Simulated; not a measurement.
## Gap series from Ta(100) / 4.75 Å vacuum / Ta(100)

Aim: how fast does the conductance fall with the vacuum gap, starting from Ta(100) / 4.75 Å vacuum / Ta(100)?

Method: plane-wave DFT, PBEsol, PAW files; density and current solved under bias between two reservoirs (Landauer), atoms on ideal sites; PAW set soft_1.

## Step 1: The starting structure

The cell holds 30 atoms: 30 Ta. Cell: a = 3.303 Å, b = 3.303 Å, c = 64.986 Å, α = 90.0°, β = 90.0°, γ = 90.0°. It derives from Ta. Regions: left lead, 15 atoms (15 Ta); right lead, 15 atoms (15 Ta). Vacuum lies along c.

## Step 2: The sweep at 4.75 Å

The density is solved on a 6×6 mesh with one point along the slab's normal, since vacuum closes the cell; the transmission takes a finer 14×14 mesh, because tunnelling weighs small parts of the zone. The current is taken at 300 K, and the energy step of 0.036 eV resolves that Fermi function; the density is filled with the wider smearing of 0.1 eV, which the coarser mesh needs. The outer part of each lead acts as a reservoir.

The input, input.yaml:

```yaml
crystal:
  lattice:
    - [3.30256, 0.0, 0.0]
    - [0.0, 3.30256, 0.0]
    - [0.0, 0.0, 64.98584]
  atoms:
    - { symbol: Ta, position: [0.0, 0.0, 0.1077157732] }
    - { symbol: Ta, position: [0.5, 0.5, 0.1331256163] }
    - { symbol: Ta, position: [0.0, 0.0, 0.1585354594] }
    - { symbol: Ta, position: [0.5, 0.5, 0.1839453025] }
    - { symbol: Ta, position: [0.0, 0.0, 0.2093551457] }
    - { symbol: Ta, position: [0.5, 0.5, 0.2347649888] }
    - { symbol: Ta, position: [0.0, 0.0, 0.2601748319] }
    - { symbol: Ta, position: [0.5, 0.5, 0.2855846751] }
    - { symbol: Ta, position: [0.0, 0.0, 0.3109945182] }
    - { symbol: Ta, position: [0.5, 0.5, 0.3364043613] }
    - { symbol: Ta, position: [0.0, 0.0, 0.3618142044] }
    - { symbol: Ta, position: [0.5, 0.5, 0.3872240476] }
    - { symbol: Ta, position: [0.0, 0.0, 0.4126338907] }
    - { symbol: Ta, position: [0.5, 0.5, 0.4380437338] }
    - { symbol: Ta, position: [0.0, 0.0, 0.463453577] }
    - { symbol: Ta, position: [0.0, 0.0, 0.536546423] }
    - { symbol: Ta, position: [0.5, 0.5, 0.5619562662] }
    - { symbol: Ta, position: [0.0, 0.0, 0.5873661093] }
    - { symbol: Ta, position: [0.5, 0.5, 0.6127759524] }
    - { symbol: Ta, position: [0.0, 0.0, 0.6381857956] }
    - { symbol: Ta, position: [0.5, 0.5, 0.6635956387] }
    - { symbol: Ta, position: [0.0, 0.0, 0.6890054818] }
    - { symbol: Ta, position: [0.5, 0.5, 0.7144153249] }
    - { symbol: Ta, position: [0.0, 0.0, 0.7398251681] }
    - { symbol: Ta, position: [0.5, 0.5, 0.7652350112] }
    - { symbol: Ta, position: [0.0, 0.0, 0.7906448543] }
    - { symbol: Ta, position: [0.5, 0.5, 0.8160546975] }
    - { symbol: Ta, position: [0.0, 0.0, 0.8414645406] }
    - { symbol: Ta, position: [0.5, 0.5, 0.8668743837] }
    - { symbol: Ta, position: [0.0, 0.0, 0.8922842268] }
kpoints:
  mp_grid: { grid: [6, 6, 1] }
hamiltonian:
  xc: pbesol
  pseudopotentials: { kind: paw, paw: { folder: soft_1 }, xc_functional: pbe }
scf:
  occupations: { method: fermi_dirac, width: 0.1 }
  max_iter: 80
output:
  current_voltage:
    leads: [[6, 8], [21, 23]]
    bias: [0.6]
    kmesh: [14, 14]
    de: 0.036
    electrode_ends: [14, 15]
  write_potential: true
  write_density: true
  volumetric_format: npy
  elf: true
```

The run is started by

```sh
> dft run input.yaml --threads 4 --pin off --max-ram 15360MiB --backend cpu --events-out ev --progress --plain --runs-dir out
```

Numbers of over 12 decimals in the logs are rounded to 6 here.

Log:

```text
Engine: dft, aarch64-unknown-linux-gnu
Pseudopotentials: kind: paw
Pseudopotential: Ta, paw, valence charge 13, recommended cutoff 420 eV (normal), soft_1/Ta.paw
Functional definition: PBEsol
  exchange = pbesol_x
  correlation = pbesol_c
Crystal: 30 atoms, lattice volume = 708.794 Å³
Basis set: ecut = 420 eV, 13985 PW (Γ)
Bands: 234, of which v1, the nominal top of the filled ones, is band 195 counted from 1 (194 counted from 0)
Symmetry: 16 space group operations
Space group: P4/mmm (ITA 123), of the structure as read, at distance tolerance 8.9e-5 Å
k-points: 10 of 36
Non-local potential: Ta, projectors of the file, l = 0: 3, l = 1: 2, l = 2: 2, l = 3: 1
PAW form: soft (Blöchl's): semilocal exchange-correlation on the pseudo side does not see the compensation charge
PAW frozen core: Ta, regenerated for the run's functional, and the local potential with it (the file was generated under x = pbe(κ = 0.804, μ = 0.219515), c = pbe(β = 0.066725))
PAW one-centre angular grid: Ta, 590 points (default); XC on 64 Gauss nodes
Initial density: superposition of atomic densities (neutral atoms: chi_scale 0, normalization atom)
Initial wavefunctions: pseudopotential atomic-orbital guess
Functional: x = pbesol(κ = 0.804, μ = 0.123457), c = pbesol(β = 0.046)
SCF iter   1: F=—  HF=-294232.949184 eV  |F-HF|=—  |Δ(HF+E_count)|=         —  Δρ=5.37e-2  dr2=7.80e2  ethr=3.10e-3  ⟨swp⟩=8.2  Hψ=10215  notcnv=0  defer=30
preconditioner: auto → LDOS  [metal: Δε(μ)=0.011 eV  Ē_g=4.447 eV  σ=0.100 eV  W_gap=0.03  n_scr=182 (ndim 8)  ℏωp=17.1 eV  f_vac=0.183  D(μ)=28.52/eV (n_scr^D=230)  β→1.0]
SCF iter   2: F=—  HF=-294232.626278 eV  |F-HF|=—  |Δ(HF+E_count)|=   3.23e-1  Δρ=6.83e-2  dr2=1.99e3  ethr=3.10e-3  ⟨swp⟩=13.2  Hψ=16237  notcnv=0  defer=73  recentre
SCF iter   3: F=—  HF=-294219.949595 eV  |F-HF|=—  |Δ(HF+E_count)|=    1.27e1  Δρ=3.18e-2  dr2=3.29e2  ethr=3.10e-3  ⟨swp⟩=10.5  Hψ=9652  notcnv=0  defer=32
SCF iter   4: F=—  HF=-294214.908291 eV  |F-HF|=—  |Δ(HF+E_count)|=    5.04e0  Δρ=6.26e-3  dr2=2.53e1  ethr=3.10e-3  ⟨swp⟩=6.3  Hψ=5235  notcnv=0  defer=54
SCF iter   5: F=—  HF=-294214.589258 eV  |F-HF|=—  |Δ(HF+E_count)|=   3.19e-1  Δρ=3.95e-3  dr2=7.69e0  ethr=3.10e-3  ⟨swp⟩=2.3  Hψ=2665  notcnv=0  defer=45
SCF iter   6: F=—  HF=-294214.439932 eV  |F-HF|=—  |Δ(HF+E_count)|=   1.49e-1  Δρ=1.24e-3  dr2=4.79e-1  ethr=1.97e-3  ⟨swp⟩=4.0  Hψ=3565  notcnv=0  defer=44
SCF iter   7: F=—  HF=-294214.435508 eV  |F-HF|=—  |Δ(HF+E_count)|=   4.42e-3  Δρ=9.44e-4  dr2=3.43e-1  ethr=1.23e-4  ⟨swp⟩=4.3  Hψ=4093  notcnv=0  defer=36
SCF iter   8: F=—  HF=-294214.429212 eV  |F-HF|=—  |Δ(HF+E_count)|=   6.30e-3  Δρ=2.59e-4  dr2=2.08e-2  ethr=8.79e-5  ⟨swp⟩=2.2  Hψ=2555  notcnv=0  defer=34
SCF iter   9: F=—  HF=-294214.428795 eV  |F-HF|=—  |Δ(HF+E_count)|=   4.17e-4  Δρ=8.35e-5  dr2=6.31e-3  ethr=5.34e-6  ⟨swp⟩=2.1  Hψ=2877  notcnv=0  defer=34
SCF iter  10: F=—  HF=-294214.428875 eV  |F-HF|=—  |Δ(HF+E_count)|=   8.05e-5  Δρ=4.38e-5  dr2=2.11e-4  ethr=1.62e-6  ⟨swp⟩=2.2  Hψ=2826  notcnv=0  defer=34
SCF iter  11: F=—  HF=-294214.428882 eV  |F-HF|=—  |Δ(HF+E_count)|=   6.30e-6  Δρ=9.39e-6  dr2=2.74e-5  ethr=5.41e-8  ⟨swp⟩=2.0  Hψ=3882  notcnv=0  defer=34
SCF iter  12: F=—  HF=-294214.429306 eV  |F-HF|=—  |Δ(HF+E_count)|=   4.25e-4  Δρ=6.12e-6  dr2=6.62e-6  ethr=7.02e-9  ⟨swp⟩=2.2  Hψ=2605  notcnv=0  defer=34
SCF iter  13: F=—  HF=-294214.429306 eV  |F-HF|=—  |Δ(HF+E_count)|=   1.12e-7  Δρ=1.61e-6  dr2=3.13e-7  ethr=1.70e-9  ⟨swp⟩=1.6  Hψ=2560  notcnv=0  defer=34
SCF iter  14: F=-294214.429306 eV  HF=-294214.429306 eV  |F-HF|=1.98e-9  |Δ(HF+E_count)|=   7.92e-9  Δρ=2.96e-7  dr2=3.87e-9  ethr=2.56e-11  ⟨swp⟩=24.0  Hψ=9043  notcnv=0
SCF 1 converged in 14 iterations: F = -294214.429306 eV  dr2 = 3.87e-9
  greatest PAW one-centre occupation: 0.999 electrons in one spin orbital (limit 2), on the Ta atom at site 28 (counted from 0), in its partial waves of l = 0
bias +0 V, iteration  1: dr2 4.01e-1 eV, mean Fermi level 13.1948 eV
bias +0 V, iteration  2: dr2 3.28e-3 eV, mean Fermi level 13.1942 eV
bias +0 V, iteration  3: dr2 4.27e-4 eV, mean Fermi level 13.1948 eV
bias +0 V, iteration  4: dr2 1.84e-5 eV, mean Fermi level 13.1947 eV
bias +0 V, iteration  5: dr2 1.74e-6 eV, mean Fermi level 13.1948 eV
bias +0 V, iteration  6: dr2 3.27e-7 eV, mean Fermi level 13.1948 eV
bias +0 V, iteration  7: dr2 6.85e-9 eV, mean Fermi level 13.1948 eV
bias +0.6 V, iteration  1: dr2 1.77e3 eV, mean Fermi level 13.2368 eV
bias +0.6 V, iteration  2: dr2 1.84e2 eV, mean Fermi level 13.1938 eV
bias +0.6 V, iteration  3: dr2 6.06e0 eV, mean Fermi level 13.1936 eV
bias +0.6 V, iteration  4: dr2 5.05e-2 eV, mean Fermi level 13.1916 eV
bias +0.6 V, iteration  5: dr2 5.00e-3 eV, mean Fermi level 13.1911 eV
bias +0.6 V, iteration  6: dr2 1.23e-3 eV, mean Fermi level 13.1908 eV
bias +0.6 V, iteration  7: dr2 1.05e-4 eV, mean Fermi level 13.1906 eV
bias +0.6 V, iteration  8: dr2 3.08e-6 eV, mean Fermi level 13.1905 eV
bias +0.6 V, iteration  9: dr2 2.33e-6 eV, mean Fermi level 13.1905 eV
bias +0.6 V, iteration 10: dr2 1.33e-7 eV, mean Fermi level 13.1905 eV
bias +0.6 V, iteration 11: dr2 1.57e-8 eV, mean Fermi level 13.1904 eV
transmission: 144 of 1440 steps passed
transmission: 290 of 1440 steps passed
[...]
transmission: 1512 of 1512 steps passed
WARN: The output density's exchange-correlation potential varies sharply where the density is thin. Do not read a vacuum level from v_tot or v_xc, or from such a field of the output density. On a cell that repeats whose density bears no net charge and no dipole along the vacuum's axis use v_es (v_loc + v_h of the components); under efield.dipole_correction with no amplitude use v_es + v_field, which holds any externa [...]
SCF converged after 14 iterations
Free energy (F): -294214.429306 eV
Harris-Foulkes:  -294214.429306 eV  (|F-HF|=1.98e-9)
Internal energy: -294213.120478 eV  (E = F + TS)
E sigma→0 (E₀):  -294213.774892 eV
Entropy (-TS):   -1.308828 eV (-43.628 meV/atom)
Fermi energy:    13.188207 eV
--- Per-component energies (eV) ---
  E_band       = -5259.694190
  E_kinetic    = 11776.901482
  E_local      = -418213.019445  (includes V_loc(G=0)·N_el)
  E_nonlocal   = -261.449306
  E_hartree    = 205783.583755
  E_xc         = -9547.919178
  E_vxc        = -6982.765259  (∫ρ·V_xc dr)
  E_paw        = -245436.518508  (= ΣΔE_a)
  E_vpaw       = -3146.555569  (= ΣTr[D̂ρ^β])
  E_aug_tail   = 0.003007  (compensation charges beyond the density's cutoff)
  E_ewald      = 161678.886329
  E_core_change = 6.411384  (= ΣΔE_core)
  E_smearing   = -1.308828  (= −TS)
  E_closure    = 0.000000  (closes the sum)
  Σ components = -294214.429306   (vs F -294214.429306, Δ=0.00e0)
--- Band table (eV; the first three rows and the last of 10) ---
  k-point 0: bands = [... 191 lower, 13.9137, 13.9137, 13.9297, 13.9297, 13.9316, 13.9316, 13.9452, 13.9452, ... 35 higher]
  k-point 1: bands = [... 191 lower, 13.5243, 13.5258, 13.5270, 13.6247, 13.6605, 13.7850, 13.7985, 13.8633, ... 35 higher]
  k-point 2: bands = [... 191 lower, 13.2294, 13.2898, 13.2903, 13.3870, 13.4152, 13.4490, 13.4507, 13.4629, ... 35 higher]
  k-point 9: bands = [... 191 lower, 13.1579, 13.1717, 13.1717, 13.6700, 13.6700, 13.6865, 13.6865, 14.1821, ... 35 higher]
--- Current–voltage curve ---
  leads      : [6, 8] from 7.00 to 30.12 and [21, 23] from 34.87 to 57.99 Å, reservoirs outside 21.71 and 43.27
  electrodes : end at 30.12 and 34.87 Å
  density    : 354 bands, filled at a thermal energy of 1.000e-1 eV; current at 300 K
  bias (V)   current (A)   every other point   every other energy   edges, levels   drop (V)   electrons moved   misfit (meV)   iterations
        +0      0.0000e0            0.0000e0             0.0000e0        0.0000e0     +0.000            0.00e0           75.5   7
      +0.6     9.9330e-6           8.3006e-6            9.8734e-6       7.7035e-8     +0.556           5.60e-3           87.4   11
  At 0 V the conductance is 2.2147e-5 S, 2.0306e14 S/m².
```

Elapsed: 15 min, on 4 threads of Arm Neoverse V1, shared host; peak memory 7.2 GiB; 52 min of CPU time.

This step gave:

```
free energy                               : -294214.4293 eV
energy at zero smearing                   : -294213.7749 eV
Fermi energy                              : 13.19 eV
conductance at 0 V                        : 2.03e14 S/m²
conductance at 0 V per cell               : 0.2858 G₀
current at 0.6 V                          : 9.93e-6 A
voltage drop at 0.6 V                     : 0.5560 V
cell area                                 : 10.91 Å²
I/V at the lowest positive bias, per cell : 0.2137 G₀
```

Cell area 10.907 Å². The current through one cell, I by bias:

| bias (V) | current through one cell, I (μA) |
| --- | --- |
| 0.000 | 0 |
| 0.600 | 9.93 |

Curves for up to five of the biases; the window between the two Fermi levels is ±V/2. Table of transmission per spin, zone mean by energy, zero at the mean Fermi level; read off at these points:

| energy (eV) | 0 V | 0.6 V |
| --- | --- | --- |
| -0.576 | - | 0.109 |
| -0.540 | - | 0.107 |
| -0.504 | - | 0.105 |
| -0.468 | - | 0.109 |
| -0.432 | - | 0.144 |
| -0.360 | - | 0.118 |
| -0.324 | - | 0.153 |
| -0.288 | 0.187 | 0.150 |
| -0.252 | 0.186 | 0.147 |
| -0.216 | 0.197 | 0.148 |
| -0.180 | 0.200 | 0.159 |
| -0.144 | 0.235 | 0.133 |
| -0.108 | 0.246 | 0.125 |
| -0.072 | 0.267 | 0.149 |
| -0.036 | 0.279 | 0.179 |
| 0.000 | 0.288 | 0.196 |
| 0.036 | 0.278 | 0.192 |
| 0.072 | 0.304 | 0.232 |
| 0.108 | 0.312 | 0.272 |
| 0.144 | 0.326 | 0.297 |
| 0.180 | 0.378 | 0.326 |
| 0.216 | 0.429 | 0.329 |
| 0.252 | 0.381 | 0.311 |
| 0.288 | 0.399 | 0.297 |
| 0.324 | - | 0.291 |
| 0.360 | - | 0.261 |
| 0.432 | - | 0.173 |
| 0.468 | - | 0.163 |
| 0.504 | - | 0.161 |
| 0.540 | - | 0.166 |
| 0.576 | - | 0.177 |

Table of open channels of the leads at 0 V, zone mean by energy, zero at the Fermi level:

| energy (eV) | channels left | channels right |
| --- | --- | --- |
| -0.288 | 3.24 | 3.24 |
| -0.252 | 3.24 | 3.24 |
| -0.216 | 3.08 | 3.08 |
| -0.180 | 2.99 | 2.99 |
| -0.144 | 2.87 | 2.87 |
| -0.108 | 2.77 | 2.77 |
| -0.072 | 2.48 | 2.48 |
| -0.036 | 2.48 | 2.48 |
| 0.000 | 2.44 | 2.44 |
| 0.036 | 2.34 | 2.34 |
| 0.072 | 2.32 | 2.32 |
| 0.108 | 2.30 | 2.30 |
| 0.144 | 2.26 | 2.26 |
| 0.180 | 2.26 | 2.26 |
| 0.216 | 2.22 | 2.22 |
| 0.252 | 2.22 | 2.22 |
| 0.288 | 2.10 | 2.10 |

The Hartree potential energy less that at 0 V, planar mean, 0.6 V by z:

| z (Å) | Hartree potential energy less that at 0 V, planar mean, 0.6 V (eV) |
| --- | --- |
| 0 | -0.00493 |
| 2 | 0.123 |
| 4 | 0.246 |
| 6 | 0.301 |
| 8 | 0.296 |
| 10 | 0.296 |
| 12 | 0.296 |
| 14 | 0.294 |
| 16 | 0.291 |
| 18 | 0.288 |
| 20 | 0.277 |
| 22 | 0.275 |
| 24 | 0.270 |
| 26 | 0.269 |
| 28 | 0.243 |
| 30 | 0.222 |
| 32 | 0.129 |
| 34 | -0.132 |
| 36 | -0.215 |
| 38 | -0.272 |
| 40 | -0.298 |
| 42 | -0.281 |
| 44 | -0.289 |
| 46 | -0.298 |
| 48 | -0.297 |
| 50 | -0.303 |
| 52 | -0.304 |
| 54 | -0.306 |
| 56 | -0.304 |
| 58 | -0.304 |
| 60 | -0.300 |
| 62 | -0.195 |
| 64 | -0.0681 |

ELF in the ca plane at fractional y = 0.000, with atoms of Ta within 0.2 Å of it. It is the smooth field of the valence electrons, not physical close to the nuclei.

Values, 5 rows by 16 columns, each cell a mean:
```
0.40 0.60 0.34 0.33 0.60 0.42 0.36 0.53 0.52 0.37 0.45 0.61 0.24 0.12 0.03 0.00
0.37 0.27 0.42 0.43 0.27 0.35 0.49 0.30 0.29 0.48 0.41 0.28 0.18 0.14 0.04 0.00
0.48 0.36 0.48 0.47 0.36 0.48 0.46 0.43 0.42 0.44 0.54 0.33 0.24 0.16 0.04 0.01
0.34 0.38 0.38 0.40 0.37 0.34 0.47 0.34 0.34 0.47 0.37 0.40 0.17 0.13 0.03 0.00
0.42 0.51 0.34 0.32 0.51 0.45 0.32 0.51 0.51 0.33 0.48 0.52 0.28 0.12 0.03 0.00
```
Columns run along c (16.0 Å, from fractional 0.72 to 0.97 of the cell), rows up along a (3.3 Å). Atoms in or near the plane, at fractional coordinates: Ta at (0.74, 0.00), Ta at (0.79, 0.00), Ta at (0.84, 0.00), Ta at (0.89, 0.00).

Electrostatic potential energy in the ca plane at fractional y = 0.000, with atoms of Ta within 0.2 Å of it. With pseudopotentials it is smooth inside the atoms' cores, unlike the true potential.

Ten even steps from '0' (-49 eV) to '9' (17 eV), each cell a mean:
```
85200379986200379986200268996200268999999999
97533689998533589998533589998533578999999999
99877899999877899999877899999877789999999999
99999999999999999999999999999999999999999999
99999999999999999999999999999999999999999999
99888999999888999999988999999988899999999999
98655789998655789998755789998755689999999999
86311479997311479997311479997311368999999999
85100279986100269986100268996200158999999999
```
Columns run along c (16.0 Å, from fractional 0.72 to 0.97 of the cell; values clipped at the 3rd and 97th percentile), rows up along a (3.3 Å). Atoms in or near the plane, at fractional coordinates: Ta at (0.74, 0.00), Ta at (0.79, 0.00), Ta at (0.84, 0.00), Ta at (0.89, 0.00).

Valence density in the ca plane at fractional y = 0.000, with atoms of Ta within 0.2 Å of it. It is the smooth field of the valence electrons, not physical close to the nuclei.

Ten even steps from '0' (0.0 e/Å³) to '9' (4.5 e/Å³), each cell a mean:
```
02799510001799610001699610001699710000000000
01355200001355200001355210000255300000000000
00011000000011000000011000000011000000000000
00000000000000000000000000000000000000000000
00000000000000000000000000000000000000000000
00000000000000000000000000000000000000000000
00132100000132100000133100000133100000000000
01698410001598410001588510001489510000000000
03889610002889710002799720002798820000000000
```
Columns run along c (16.0 Å, from fractional 0.72 to 0.97 of the cell), rows up along a (3.3 Å). Atoms in or near the plane, at fractional coordinates: Ta at (0.74, 0.00), Ta at (0.79, 0.00), Ta at (0.84, 0.00), Ta at (0.89, 0.00).

I/V at 0.6 V is 0.2137 G0 per cell. The conductance at 0 V is 1.3 times that: the 0 V transmission averaged over ±0.3 eV is 0.29; the step from there to 0.21 is the change of the transmission under bias.

By hand: at 0.6 V the transmission averages 0.214 per spin between −V/2 and V/2, so I ≈ G0 T V = 7.748×10⁻⁵ S × 0.214 × 0.6 V = 1.0e-5 A, against 9.9e-6 A from the program's sum.

## Step 3: The sweep at 6.5 Å, gap 6.5 A, plane to plane

The gap changes to 6.5 Å.

The cell differs from the one that the last finished run ended in (c 64.986 → 66.736 Å).

The input, input.yaml:

```yaml
crystal:
  lattice:
    - [3.30256, 0.0, 0.0]
    - [0.0, 3.30256, 0.0]
    - [0.0, 0.0, 66.73584]
  atoms:
    - { symbol: Ta, position: [0.0, 0.0, 0.1048911649] }
    - { symbol: Ta, position: [0.5, 0.5, 0.129634691] }
    - { symbol: Ta, position: [0.0, 0.0, 0.1543782172] }
    - { symbol: Ta, position: [0.5, 0.5, 0.1791217433] }
    - { symbol: Ta, position: [0.0, 0.0, 0.2038652694] }
    - { symbol: Ta, position: [0.5, 0.5, 0.2286087955] }
    - { symbol: Ta, position: [0.0, 0.0, 0.2533523216] }
    - { symbol: Ta, position: [0.5, 0.5, 0.2780958477] }
    - { symbol: Ta, position: [0.0, 0.0, 0.3028393739] }
    - { symbol: Ta, position: [0.5, 0.5, 0.3275829] }
    - { symbol: Ta, position: [0.0, 0.0, 0.3523264261] }
    - { symbol: Ta, position: [0.5, 0.5, 0.3770699522] }
    - { symbol: Ta, position: [0.0, 0.0, 0.4018134783] }
    - { symbol: Ta, position: [0.5, 0.5, 0.4265570045] }
    - { symbol: Ta, position: [0.0, 0.0, 0.4513005306] }
    - { symbol: Ta, position: [0.0, 0.0, 0.5486994694] }
    - { symbol: Ta, position: [0.5, 0.5, 0.5734429955] }
    - { symbol: Ta, position: [0.0, 0.0, 0.5981865217] }
    - { symbol: Ta, position: [0.5, 0.5, 0.6229300478] }
    - { symbol: Ta, position: [0.0, 0.0, 0.6476735739] }
    - { symbol: Ta, position: [0.5, 0.5, 0.6724171] }
    - { symbol: Ta, position: [0.0, 0.0, 0.6971606261] }
    - { symbol: Ta, position: [0.5, 0.5, 0.7219041523] }
    - { symbol: Ta, position: [0.0, 0.0, 0.7466476784] }
    - { symbol: Ta, position: [0.5, 0.5, 0.7713912045] }
    - { symbol: Ta, position: [0.0, 0.0, 0.7961347306] }
    - { symbol: Ta, position: [0.5, 0.5, 0.8208782567] }
    - { symbol: Ta, position: [0.0, 0.0, 0.8456217828] }
    - { symbol: Ta, position: [0.5, 0.5, 0.870365309] }
    - { symbol: Ta, position: [0.0, 0.0, 0.8951088351] }
kpoints:
  mp_grid: { grid: [6, 6, 1] }
hamiltonian:
  xc: pbesol
  pseudopotentials: { kind: paw, paw: { folder: soft_1 }, xc_functional: pbe }
scf:
  occupations: { method: fermi_dirac, width: 0.1 }
  max_iter: 80
output:
  current_voltage:
    leads: [[6, 8], [21, 23]]
    bias: [0.6]
    kmesh: [14, 14]
    de: 0.036
    electrode_ends: [14, 15]
  write_potential: true
  write_density: true
  volumetric_format: npy
```

Log:

```text
[...]
Crystal: 30 atoms, lattice volume = 727.881 Å³
Basis set: ecut = 420 eV, 14375 PW (Γ)
Bands: 234, of which v1, the nominal top of the filled ones, is band 195 counted from 1 (194 counted from 0)
Symmetry: 16 space group operations
[...]
k-points: 10 of 36
[...]
k-point 2: bands = [... 191 lower, 12.7844, 12.8479, 12.8479, 12.9526, 12.9584, 13.0062, 13.0064, 13.0220, ... 35 higher]
  k-point 9: bands = [... 191 lower, 12.7207, 12.7217, 12.7217, 13.2338, 13.2338, 13.2351, 13.2351, 13.7472, ... 35 higher]
--- Current–voltage curve ---
[...]
electrodes : end at 30.12 and 36.62 Å
  density    : 357 bands, filled at a thermal energy of 1.000e-1 eV; current at 300 K
[...]
At 0 V the conductance is 3.3392e-6 S, 3.0616e13 S/m².
[key lines of the parts left out:]
SCF converged after 13 iterations
Free energy (F): -294214.185509 eV
Fermi energy:    12.744018 eV
```

Wall time 15 min (4 threads); peak memory 6.9 GiB.

This step gave:

```yaml
free_energy: -294214.1855 eV
energy_at_zero_smearing: -294213.5344 eV
fermi_energy: 12.74 eV
conductance_at_0_v: 3.06e13 S/m²
conductance_at_0_v_per_cell: 0.04310 G₀
current_at_0p6_v: 1.36e-6 A
voltage_drop_at_0p6_v: 0.5886 V
i_v_at_the_lowest_positive_bias_per_cell: 0.02931 G₀
```

Cell area 10.907 Å². Table of current through one cell, I by bias:

| bias (V) | current through one cell, I (μA) |
| --- | --- |
| 0.000 | 0 |
| 0.600 | 1.36 |

I/V at 0.6 V is 0.02931 G0 per cell, against 0.2137 at 4.75 Å. The conductance at 0 V is 1.5 times that: the 0 V transmission averaged over ±0.3 eV is 0.037; the step from there to 0.029 is the change of the transmission under bias.

[end of part 1 of 2]

[Logs are printed without paths, hosts, clocks, repeated set-up lines and the standing remarks that a program may print on its own settings, such as how far it seeks lower states.]

[Hosts, paths, dates, database ids (printed as entryN), source tags and the programs' standing remarks are cut or masked in the printed files.]
